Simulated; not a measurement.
## Sensitivity of the G0W0 gap of K3SCl (antiperovskite) (Pm-3m)

A base run on K3SCl (antiperovskite) (Pm-3m), then changed inputs.

Program: an electronic-structure code. Level of theory: G0W0 on PBE, plane waves, PAW. Results are calculated unless marked as measured.

The structure was built from a prototype and need not be the compound's stable phase.

## (1) Set-up

The structure is cubic, space group Pm-3m (No. 221). Conventional cell: a = 5.970 Å, b = 5.970 Å, c = 5.970 Å, α = 90.00°, β = 90.00°, γ = 90.00°. Nearest to Cl lie 12 K at 4.22 Å. S has 6 K at 2.98 Å nearest. K has 2 S at 2.98 Å nearest. It derives from Cl1K3S1. Farther neighbours and most contacts between anions are not listed.

The structure was relaxed with PBE. The structure type comes from a generator and need not be one that this composition takes. The runs that relaxed it are not among those shown. The default PAW set here is soft_2. Its files were made with PBE.

## (2) The base run: 2×2×2 mesh, 635 empty bands, screening to 120 eV

Now the one-shot GW correction: screening in the RPA, then the self-energy of the levels asked for.

input.yaml reads:

```yaml
crystal:
  lattice:
    - [5.9699615649, 0.0, 0.0]
    - [0.0, 5.9699615649, 0.0]
    - [0.0, 0.0, 5.9699615649]
  atoms:
    - { symbol: Cl, position: [0.0, 0.0, 0.0] }
    - { symbol: S, position: [0.5, 0.5, 0.5] }
    - { symbol: K, position: [0.5, 0.5, 0.0] }
    - { symbol: K, position: [0.5, 0.0, 0.5] }
    - { symbol: K, position: [0.0, 0.5, 0.5] }
kpoints:
  mp_grid: { grid: [2, 2, 2] }
hamiltonian:
  xc: pbe
scf:
  occupations: { method: fixed }
gw:
  n_empty_bands: 635
  ecut_chi: 120.0
  qp_bands: [v2, c2]
  qp_kpoints: band_edges
  screening: { model: contour_deformation }
```

Started as:

```bash
$ dft run input.yaml --threads 4 --pin off --max-ram 17510MiB --backend cpu --events-out ev --progress --plain --runs-dir out
```

Numbers of over 12 decimals in the logs are rounded to 6 here.

The log of the run:

```text
Engine: dft, aarch64-unknown-linux-gnu
Pseudopotentials: kind: paw
Pseudopotential: Cl, paw, valence charge 7, recommended cutoff 420 eV (normal), Cl.paw
Pseudopotential: S, paw, valence charge 6, recommended cutoff 420 eV (normal), S.paw
Pseudopotential: K, paw, valence charge 9, recommended cutoff 420 eV (normal), K.paw
Functional definition: PBE
  parameter kappa = 0.804
  parameter beta = 0.066725
  exchange = pbe_x(kappa = kappa, mu = beta*pi^2/3)
  correlation = pbe_c(beta = beta)
Crystal: 5 atoms, lattice volume = 212.772 Å³
Basis set: ecut = 420 eV, 4139 PW (Γ)
Bands: 25, of which v1, the nominal top of the filled ones, is band 20 counted from 1 (19 counted from 0)
Symmetry: 48 space group operations
Space group: Pm-3m (ITA 221), of the structure as read, at distance tolerance 6.0e-5 Å
k-points: 4 of 8
Non-local potential: Cl, projectors of the file, l = 0: 2, l = 1: 2, l = 2: 2
Non-local potential: S, projectors of the file, l = 0: 2, l = 1: 2, l = 2: 2
Non-local potential: K, projectors of the file, l = 0: 3, l = 1: 2, l = 2: 2
PAW form: soft (Blöchl's): semilocal exchange-correlation on the pseudo side does not see the compensation charge
PAW one-centre angular grid: Cl, 110 points (default); XC on 64 Gauss nodes
PAW one-centre angular grid: S, 110 points (default); XC on 64 Gauss nodes
PAW one-centre angular grid: K, 110 points (default); XC on 64 Gauss nodes
Initial density: superposition of atomic densities (neutral atoms: chi_scale 0, normalization atom), corrected by the library's trained network
Initial wavefunctions: pseudopotential atomic-orbital guess
Functional: x = pbe(κ = 0.804, μ = 0.219515), c = pbe(β = 0.066725)
SCF iter   1: F=—  HF=-6601.075980 eV  |F-HF|=—  |Δ(HF+E_count)|=         —  Δρ=1.67e-3  dr2=1.52e-2  ethr=1.77e-3  ⟨swp⟩=5.2  Hψ=415  notcnv=0  defer=6
preconditioner: auto → Resta (q_TF=auto, 2.065 Å⁻¹)  ε∞=2.3  [insulator: Δε(μ)=1.792 eV  Ē_g=13.222 eV  n_scr=26 (ndim 8)  ℏωp=14.8 eV  f_vac=0.218  ε∞_Penn≈2.3]
SCF iter   2: F=—  HF=-6601.070468 eV  |F-HF|=—  |Δ(HF+E_count)|=   5.51e-3  Δρ=5.85e-4  dr2=1.46e-3  ethr=3.80e-5  ⟨swp⟩=2.2  Hψ=211  notcnv=0  defer=9
SCF iter   3: F=—  HF=-6601.070407 eV  |F-HF|=—  |Δ(HF+E_count)|=   6.10e-5  Δρ=2.94e-4  dr2=4.89e-4  ethr=3.64e-6  ⟨swp⟩=2.0  Hψ=107  notcnv=0  defer=9
SCF iter   4: F=—  HF=-6601.070443 eV  |F-HF|=—  |Δ(HF+E_count)|=   3.57e-5  Δρ=6.61e-5  dr2=1.58e-5  ethr=1.22e-6  ⟨swp⟩=2.0  Hψ=152  notcnv=0  defer=9
SCF iter   5: F=—  HF=-6601.070449 eV  |F-HF|=—  |Δ(HF+E_count)|=   6.11e-6  Δρ=2.62e-5  dr2=1.84e-6  ethr=3.95e-8  ⟨swp⟩=2.0  Hψ=126  notcnv=0  defer=6
SCF iter   6: F=-6601.070450 eV  HF=-6601.070450 eV  |F-HF|=1.51e-7  |Δ(HF+E_count)|=   1.49e-6  Δρ=4.87e-6  dr2=8.31e-8  ethr=2.50e-10  ⟨swp⟩=6.8  Hψ=446  notcnv=0
[...]
--- Per-component energies (eV) ---
  E_band       = -420.464771
  E_kinetic    = 1030.935154
  E_local      = -2572.912328  (includes V_loc(G=0)·N_el)
  E_nonlocal   = 94.582454
  E_hartree    = 910.488616
  E_xc         = -611.034743
  E_vxc        = -705.685110  (∫ρ·V_xc dr)
  E_paw        = -3605.070585  (= ΣΔE_a)
  E_vpaw       = -88.366976  (= ΣTr[D̂ρ^β])
  E_aug_tail   = 0.000081  (compensation charges beyond the density's cutoff)
  E_ewald      = -1848.059100
  E_smearing   = -0.000000  (= −TS)
  E_closure    = -0.000000  (closes the sum)
  Σ components = -6601.070450   (vs F -6601.070450, Δ=0.00e0)
--- Band table (eV) ---
  k-point 0: bands = [... 16 lower, -0.4039, 1.4009, 1.4009, 1.4009, 3.1934, 5.5031, 5.5031, 6.2783, ... 1 higher]
  k-point 1: bands = [... 16 lower, -0.4042, 0.6736, 1.3208, 1.3208, 4.6209, 4.8245, 6.2952, 6.6138, ... 1 higher]
  k-point 2: bands = [... 16 lower, -0.4072, 0.7067, 0.7067, 1.2650, 5.2314, 5.7788, 5.9084, 5.9084, ... 1 higher]
  k-point 3: bands = [... 16 lower, -0.4684, 0.5920, 0.5920, 0.5920, 6.0715, 6.2479, 6.2479, 6.2479, ... 1 higher]
--- G₀W₀: contour deformation, 6 samples at zero and on the imaginary axis and 1 off it, 8 q-points, 635 empty bands' worth ---
  eigenvalues of the whole cell's RPA ε∞ on this k-mesh (on a slab, of 1 + 4πα/V) = 2.6406, 2.6406, 2.6406; static W/v taken at q = 0 is 0.378696
  bands read: the sum over 655 bands ends inside a degenerate multiplet in 1 slot, whose members it reads at an even weight; the widest, k=2: bands 655 to 656 (counted from 1) at 1/2 each
  gw.qp_kpoints: band_edges: 4 of 4 stored k-points solved, in 1 pass; an edge of the gap read off the rows below is read off those points alone
  `?` marks the rows in doubt; gw_qp.tsv's column doubts and the gw_qp event give each row's grounds
    ik  band        ε_KS         Σx   Σc(E_QP)       V_xc       Z   E_QP_lin       E_QP  E_QP is
     0    19      1.4009   -17.5797     2.1761   -14.1125  0.7308    -0.0182     0.1099  root ?
     0    20      1.4009   -17.5797     2.1761   -14.1125  0.7308    -0.0182     0.1099  root ?
     0    21      3.1934    -2.7640    -2.7633    -5.9568  0.8106     3.6298     3.6228  root
     0    22      5.5031    -2.2769    -2.9341    -5.8500  0.8059     6.1611     6.1421  root
     1    19      1.3208   -17.3288     2.1709   -13.8648  0.7307    -0.1028     0.0276  root ?
     1    20      1.3208   -17.3288     2.1709   -13.8648  0.7307    -0.1028     0.0276  root ?
     1    21      4.6209    -3.3595    -2.8296    -6.7040  0.7959     5.1446     5.1357  root
     1    22      4.8245    -4.1567    -2.9301    -7.6711  0.7945     5.4230     5.4088  root
     2    19      0.7067   -16.7391     2.2708   -13.1859  0.7214    -0.7113    -0.5758  root ?
     2    20      1.2650   -17.2092     2.1687   -13.7490  0.7303    -0.1574    -0.0265  root ?
     2    21      5.2314    -2.8472    -2.8329    -6.1555  0.8014     5.7164     5.7067  root
     2    22      5.7788    -2.9591    -3.0724    -6.6077  0.7986     6.3705     6.3549  root
     3    19      0.5920   -16.1888     2.2519   -12.6492  0.7207    -0.8353    -0.6957  root ?
     3    20      0.5920   -16.1888     2.2519   -12.6492  0.7207    -0.8353    -0.6957  root ?
     3    21      6.0715    -2.9984    -3.2211    -7.0969  0.7961     6.9948     6.9488  root
     3    22      6.2479    -3.6174    -3.2103    -7.6315  0.7873     7.0844     7.0517  root
[key lines of the parts left out:]
SCF converged after 6 iterations
Free energy (F): -6601.070450 eV
Fermi energy:    1.400905 eV
```

Wall time 51 s (4 threads of Arm Neoverse V2, shared host); peak memory 3.2 GiB.

In the SCF lines HF is the Harris–Foulkes energy and dr2 the Hartree energy of the density residual, in eV; the loop may stop once dr2 is under the threshold and the program's other checks hold. Hψ counts applications of the Hamiltonian.

This step gave:

* bands summed: 655
* RPA ε∞ on this mesh (eigenvalues): 2.641, 2.641, 2.641
* plane waves in the screening matrix: 619
* q-points in the mesh: 8
* G0W0 gap on the mesh: 3.513 eV
* k of the valence top: 0, 0, 0
* k of the conduction bottom: 0, 0, 0
* starting gap on the mesh: 1.793 eV
* Z at the valence top: 0.7308
* Z at the conduction bottom: 0.8106
* least direct G0W0 gap on the computed points: 3.513 eV

The gap on the mesh goes from 1.79 eV to 3.51 eV, a correction of +1.72 eV. The program marks an edge row as in doubt. Between the two edge states, bare exchange in place of the xc potential would open the gap by 6.66 eV, and correlation takes back 4.94 eV.

## (3) Variant: coarser q mesh

Changes to input.yaml since step 2:

```diff
@@ -18,4 +18,4 @@
 gw:
-  n_empty_bands: 635
-  ecut_chi: 120.0
+  n_empty_bands: 483
+  ecut_chi: 100
   qp_bands: [v2, c2]
@@ -23 +23,2 @@
   screening: { model: contour_deformation }
+  q_mesh: [1, 1, 1]
```

The log of the run:

```text
[...]
Crystal: 5 atoms, lattice volume = 212.772 Å³
Basis set: ecut = 420 eV, 4139 PW (Γ)
Bands: 25, of which v1, the nominal top of the filled ones, is band 20 counted from 1 (19 counted from 0)
[... 1 set-up line left out ...]
[...]
k-points: 4 of 8
[...]
SCF iter   1: F=—  HF=-6601.075980 eV  |F-HF|=—  |Δ(HF+E_count)|=         —  Δρ=1.67e-3  dr2=1.52e-2  ethr=1.77e-3  ⟨swp⟩=5.2  Hψ=415  notcnv=0  defer=6
[...]
SCF iter   6: F=-6601.070450 eV  HF=-6601.070450 eV  |F-HF|=1.51e-7  |Δ(HF+E_count)|=   1.49e-6  Δρ=4.87e-6  dr2=8.31e-8  ethr=2.50e-10  ⟨swp⟩=6.8  Hψ=446  notcnv=0
SCF 1 converged in 6 iterations: F = -6601.070450 eV  dr2 = 8.31e-8
[...]
NSCF: frozen V_eff on 4 k-points
G₀W₀ screening: q 1/1
[... further progress lines ...]
SCF converged after 6 iterations
Free energy (F): -6601.070450 eV
[...]
Internal energy: -6601.070450 eV  (E = F + TS)
E sigma→0 (E₀):  -6601.070450 eV
Fermi energy:    1.400905 eV
[...]
--- Band table (eV) ---
  k-point 0: bands = [... 16 lower, -0.4039, 1.4009, 1.4009, 1.4009, 3.1934, 5.5031, 5.5031, 6.2783, ... 1 higher]
  k-point 1: bands = [... 16 lower, -0.4042, 0.6736, 1.3208, 1.3208, 4.6209, 4.8245, 6.2952, 6.6138, ... 1 higher]
  k-point 2: bands = [... 16 lower, -0.4072, 0.7067, 0.7067, 1.2650, 5.2314, 5.7788, 5.9084, 5.9084, ... 1 higher]
  k-point 3: bands = [... 16 lower, -0.4684, 0.5920, 0.5920, 0.5920, 6.0715, 6.2479, 6.2479, 6.2479, ... 1 higher]
[...]
0    19      1.4009   -18.4273     2.3158   -14.1125  0.6899    -0.0138    -0.5981  root ?
     0    20      1.4009   -18.4273     2.3158   -14.1125  0.6899    -0.0138    -0.5981  root ?
     0    21      3.1934    -2.3495    -3.2536    -5.9568  0.7589     3.5548     3.5470  root
     0    22      5.5031    -1.9966    -3.3426    -5.8500  0.7572     6.0319     6.0139  root
     1    19      1.3208   -18.0171     2.9504   -13.8648  0.6920    -0.0468     0.1187  root ?
     1    20      1.3208   -18.0171     2.9504   -13.8648  0.6920    -0.0468     0.1187  root ?
     1    21      4.6209    -3.1129    -3.2029    -6.7040  0.7542     5.0185     5.0090  root
     1    22      4.8245    -3.9192    -3.2878    -7.6711  0.7512     5.3027     5.2887  root
     2    19      0.7067   -17.0640     2.7002   -13.1859  0.6974    -0.6253    -0.4712  root ?
     2    20      1.2650   -17.8128     2.8812   -13.7490  0.6933    -0.0742     0.0825  root ?
     2    21      5.2314    -2.6147    -3.2089    -6.1555  0.7559     5.5700     5.5632  root
     2    22      5.7788    -2.7067    -3.4532    -6.6077  0.7533     6.2397     6.2265  root
     3    19      0.5920   -16.4011     2.5858   -12.6492  0.7000    -0.7237    -0.5741  root ?
     3    20      0.5920   -16.4011     2.5858   -12.6492  0.7000    -0.7237    -0.5741  root ?
     3    21      6.0715    -2.8714    -3.5414    -7.0969  0.7537     6.7907     6.7555  root
     3    22      6.2479    -3.4707    -3.5073    -7.6315  0.7503     6.9326     6.9013  root
```

Wall time 16 s (4 threads); peak memory 2.2 GiB.

Against the base:

```
              setting   base    variant
          empty bands    635        483
screening cutoff (eV)  120.0        100
               q mesh      -  [1, 1, 1]
```

```
                                    quantity  variant   base
                    starting gap on the mesh    1.793  1.793
                        G0W0 gap on the mesh    3.428  3.513
least direct G0W0 gap on the computed points    4.145  3.513
                        Z at the valence top    0.692  0.731
                  Z at the conduction bottom    0.759  0.811
```

## (4) Outcome

- base: 3.51 eV, 51 s
- coarser q mesh: 3.43 eV, 16 s

In words: Coarser q mesh: the gap moves by −0.08 eV and the time by a factor of 0.31; such settings are too crude to quote. The variant differs from the base in empty bands, screening cutoff and q mesh together, so the change can't be laid to one of them. All runs here use a coarse mesh and modest cutoffs; they test settings and are not final values. The 2×2×2 mesh is coarse for this cell (its supercell is 12 Å along the shortest edge). The RPA ε∞ on it, from the PBE start, is 2.64; such meshes misread the long-range screening, most where the gap is narrow. The program marks a band-edge row as in doubt, so the gap is less sure than its digits.

[Paths, hosts, dates, memory and timing lines, banners, echoed tables and standing remarks are left out of the program output.]

[Logs are printed without paths, hosts, clocks, repeated set-up lines and the standing remarks that a program may print on its own settings, such as how far it seeks lower states.]

[Runs of the session that timed out or met a known fault of the program may be left out.]

[Cells called generated may have been cut or substituted from an entry of the Crystallography Open Database or the Materials Project.]

[Hosts, paths, dates, database ids (printed as entryN), source tags and the programs' standing remarks are cut or masked in the printed files.]
